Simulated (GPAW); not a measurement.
## Cl/Au(100): dipole along the normal against field, fitted and tested on a withheld row

System: Cl/Au(100), 4 Au and 1 Cl in the cell. Cell as run: a = 2.885, b = 2.885, c = 23.563 Å, angles 90.0, 90.0, 90.0°, 5 atoms. From the study “Screening of a field by Cl/Au(100)”.

Method: GPAW, PAW setups; slab in vacuum, relaxation; induced dipole against applied field (GPAW 26.7.0). Settings shared by all rows: cutoff 400 eV. The in-plane lattice was kept as typed, which isn't the functional's own and leaves some strain; spin-orbit coupling and temperature are left out.

Computed values, one withheld:

```csv
field (V/Å),dipole along the normal (e·Å)
-0.2,-0.1691
-0.1,-0.1195
-0.05,-0.0946
0,-0.0700
0.05,?
0.1,-0.0200
0.2,0.0298
0.3,0.0796
```

Q: Fit the rows given and predict the dipole along the normal at field = 0.05 V/Å.

**Law.** In a weak field the induced dipole is proportional to the field, so the points should lie on a straight line whose intercept is the permanent dipole. In symbols, p = c0 + c1 F, with dipole along the normal in e·Å.

**Fit.** Least squares on 7 rows: the means are 0.0357143 for F and -0.0519714 for the value; the sums about the means are Sxx = 0.183571 and Sxy = 0.0913329. So c1 = Sxy/Sxx = 0.497533 and c0 = -0.0519714 − c1 × 0.0357143 = -0.06974.

```csv
field (V/Å),computed,fit,computed − fit
-0.2,-0.1691,-0.16925,0.00015
-0.1,-0.1195,-0.11949,-0.00001
-0.05,-0.0946,-0.09462,0.00002
0,-0.0700,-0.06974,-0.00026
0.1,-0.0200,-0.01999,-0.00001
0.2,0.0298,0.02977,0.00003
0.3,0.0796,0.07952,0.00008
```

The slope, 0.498 e Å²/V, is the response of the cell; times 14.40 eV Å it is a polarisability volume α of 7.16 Å³. Over the cell's area of 8.323 Å², 4πα/A = 10.8 Å, which in a slab model is d (1 − 1/ε).

**Prediction.** At field = 0.05 V/Å the law predicts -0.04486 e·Å. The computed value is -0.0449 e·Å, within one unit of its last digit of the prediction. The row lies between fitted rows, so this is an interpolation. The miss is of the size of the rounding of the printed values.

Wall times in the study that this comes from, which may hold more runs than are used here (GPAW, whole script, PBE, Au4Cl, 5 atoms, k-mesh 11×11, cutoff 400 eV): 8 runs, 85 s to 4.9 min each, on 1 thread of Arm Neoverse V1, shared host.

[Logs are printed without paths, hosts, clocks, repeated set-up lines and the standing remarks that a program may print on its own settings, such as how far it seeks lower states.]

[Hosts, paths, dates, database ids (printed as entryN), source tags and the programs' standing remarks are cut or masked in the printed files.]
